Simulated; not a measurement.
# h-BN/fluorographene heterobilayer: how far the plane-wave cutoff must go

How do energy, forces and time move with the plane-wave cutoff?

Method: Kohn-Sham DFT, PBE+D4, PAW set soft_1, plane waves.

### 1. The structure

The cell holds 74 atoms: 13 B, 13 N, 24 C and 24 F. Its edges and angles: a = 9.018 Å, b = 9.017 Å, c = 22.150 Å, α = 90.0°, β = 90.0°, γ = 120.0°. 13 cells of h-BN (a = 2.504 A, strained -0.12 %) and 12 cells of fluorographene (a = 2.6 A, +0.12 %) on one hexagonal cell, twist 16.10 deg; facing planes 2.91 A apart; 16 A of vacuum; displaced by a Gaussian of 0.01 A. Regions: layer 1, 26 atoms (13 B and 13 N); layer 2, 48 atoms (24 C and 24 F). Vacuum lies along c.

### 2. Running it

The script builds the cell with ASE, from fixed seeds where it draws at random, so the run can be repeated from this text alone. The 3×3×1 mesh is chosen so that along the periodic directions points times cell width come to 23.4 Å or more. A smearing of 0.05 eV is typed, for levels that come near the Fermi level; it changes nothing where a wide gap is open. A dispersion term (D4) is added because semilocal functionals miss the attraction between layers or molecules. The PAW files are read from a folder beside the script (unnamed code's set soft_1), and the density starts from superposed atoms. The highest cutoff serves as the reference; forces are the test that matters for later relaxations, while absolute energies converge more slowly and partly cancel in differences.

File scan.py:

```python
import time
import warnings
import numpy as np
from ase import Atoms
from ase.build import make_supercell
import dft as az

warnings.simplefilter("ignore", az.DeckWarning)
u1 = Atoms(['B', 'N'], cell=[2.504, 2.504, 1, 90, 90, 120], pbc=True,
          scaled_positions=[[1/3, 2/3, 0], [2/3, 1/3, 0]])  # z in A
u2 = Atoms(['C', 'C', 'F', 'F'], cell=[2.6, 2.6, 1, 90, 90, 120], pbc=True,
          scaled_positions=[[1/3, 2/3, 0.245], [2/3, 1/3, -0.245], [1/3, 2/3, 1.62], [2/3, 1/3, -1.62]])  # z in A
cell = [9.0175, 9.0175, 120]  # common in-plane cell: a, b, gamma
layers = [(u1, [[4, 3], [-3, 1]], [0, 0], 1),
          (u2, [[4, 2], [-2, 2]], [0.347, 0.847], -1)]
gaps = [2.91, 16]
atoms, top = Atoms(), 0.0
for k, (u, M, shift, flip) in enumerate(layers):
    s = make_supercell(u, [M[0] + [0], M[1] + [0], [0, 0, 1]], wrap=False)
    z = flip * s.positions[:, 2]; f = s.get_scaled_positions(wrap=False)
    s.set_cell([cell[0], cell[1], 1, 90, 90, cell[2]]); s.set_scaled_positions(np.c_[f[:, :2] + shift, z - z.min() + top]); s.set_tags(k)
    top = s.positions[:, 2].max() + gaps[k]; atoms += s
atoms.set_cell([cell[0], cell[1], top, 90, 90, cell[2]]); atoms.pbc = True
atoms.center(axis=2)
atoms.rattle(0.01, seed=40019)
atoms.wrap()
print("formula", atoms.get_chemical_formula(mode="reduce") if len(atoms) < 20 else atoms.get_chemical_formula())
print("cell (A, deg)", np.round(atoms.cell.cellpar(), 3))

base = (
    az.Crystal.from_ase(atoms)
    .calculation()
    .functional("pbe", dispersion="d4")
    .pseudopotentials("paw", paw={"folder": "./paw"}, xc_functional="pbe")
    .kpoints(3, 3, 1)
    .occupations("fermi_dirac", width=0.05)
    .forces()
    .band_table()
)

def gap_of(report):
    e = np.concatenate(report["eigenvalues_ev"]); f = np.concatenate(report["occupations"])
    f = f / f.max()  # a half-filled level counts on both sides, so the gap is then zero
    return e[f > 0.3].max(), e[f < 0.7].min()

rows = []
for cutoff in [180, 260, 340, 420, 550]:
    start = time.time()
    try:
        r = base.basis(cutoff).run(threads=4).report
    except az.DftError as error:
        print(cutoff, 'failed:', str(error)[:110])
        continue
    homo, lumo = gap_of(r)
    rows.append((cutoff, r['free_energy_ev'] / len(atoms), np.array(r['forces_ev_ang']), max(lumo - homo, 0), np.nan, r['n_iterations'], time.time() - start))
    print(cutoff, f"F = {r['free_energy_ev']:.4f} eV, {r['n_iterations']} iterations, {time.time() - start:.0f} s", flush=True)

ref = rows[-1]
scale = np.sqrt(np.mean(ref[2] ** 2))
print(f"r.m.s. force of the reference: {scale:.3f} eV/A")
print("  cutoff  dE (meV/atom)  dF rms (meV/A)  dF (%)  gap (eV)  iter  time (s)")
for name, e, f, gap, p, n, t in rows:
    df = np.sqrt(np.mean((f - ref[2]) ** 2))
    print(f"{str(name):>8s} {1000 * (e - ref[1]):14.2f} {1000 * df:15.2f} {100 * df / scale:7.2f} {gap:9.3f} {n:5d} {t:9.1f}")
```

Launch:

```bash
$ python scan.py
```

Output:

```text
formula C24B13F24N13
cell (A, deg) [  9.018   9.018  22.15   90.     90.    120.   ]
180 F = -31988.9665 eV, 11 iterations, 40 s
260 F = -32400.5360 eV, 10 iterations, 57 s
340 F = -32450.5441 eV, 11 iterations, 73 s
RunWarning: concurrent solve slots capped 4 → 3: at 4 slots the entry's largest phase would hold 7.71 GiB against the 7.20 GiB of host memory that it is priced against; at 3 slots it would hold 6.31 GiB (results are unchanged, but for whatever memory decides [...]
420 F = -32454.4845 eV, 11 iterations, 90 s
RunWarning: concurrent solve slots capped 4 → 1: at 4 slots the entry's largest phase would hold 11.14 GiB against the 7.20 GiB of host memory that it is priced against; at 1 slot it would hold 5.05 GiB; 2 slots would fit too [...]
550 F = -32454.6641 eV, 11 iterations, 141 s
r.m.s. force of the reference: 0.398 eV/A
  cutoff  dE (meV/atom)  dF rms (meV/A)  dF (%)  gap (eV)  iter  time (s)
     180        6293.21          864.47  216.99     0.285    11      40.0
     260         731.46          238.89   59.96     1.014    10      57.2
     340          55.67           16.36    4.11     1.152    11      73.5
     420           2.43            1.51    0.38     1.169    11      90.4
     550           0.00            0.00    0.00     1.171    11     140.9
```

It took 6.7 min on 4 threads of Arm Neoverse V1, shared host; peak memory 5.7 GiB; 26 min of CPU time.

### 3. What came out

```json
{"reference run": "550, 2.3 min", "r.m.s. force component of the reference": "0.398 eV/Å", "largest r.m.s. force difference": "864 meV/Å (180)", "smallest r.m.s. force difference": "1.51 meV/Å (420)", "energy differences": "2.43 to 6293 meV/atom", "gap on the mesh": "0.285 eV (180) to 1.17 eV (550)"}
```

In words: The cheapest setting whose forces lie within 1 % of the reference is 420 eV, at 0.64 times the reference's time. Local and semilocal functionals put gaps too low. No dipole correction is set, which matters where the two faces of the slab differ. Notices that the program raised in these runs, those on memory apart (the script silences some of them): cutoff below recommended.

[Logs are printed without paths, hosts, clocks, repeated set-up lines and the standing remarks that a program may print on its own settings, such as how far it seeks lower states.]

[Hosts, paths, dates, database ids (printed as entryN), source tags and the programs' standing remarks are cut or masked in the printed files.]

[Scripts of this kind were picked in part by their result: those with far moves, changed bonds, near-zero gaps or large misses at database cells are mostly left out.]
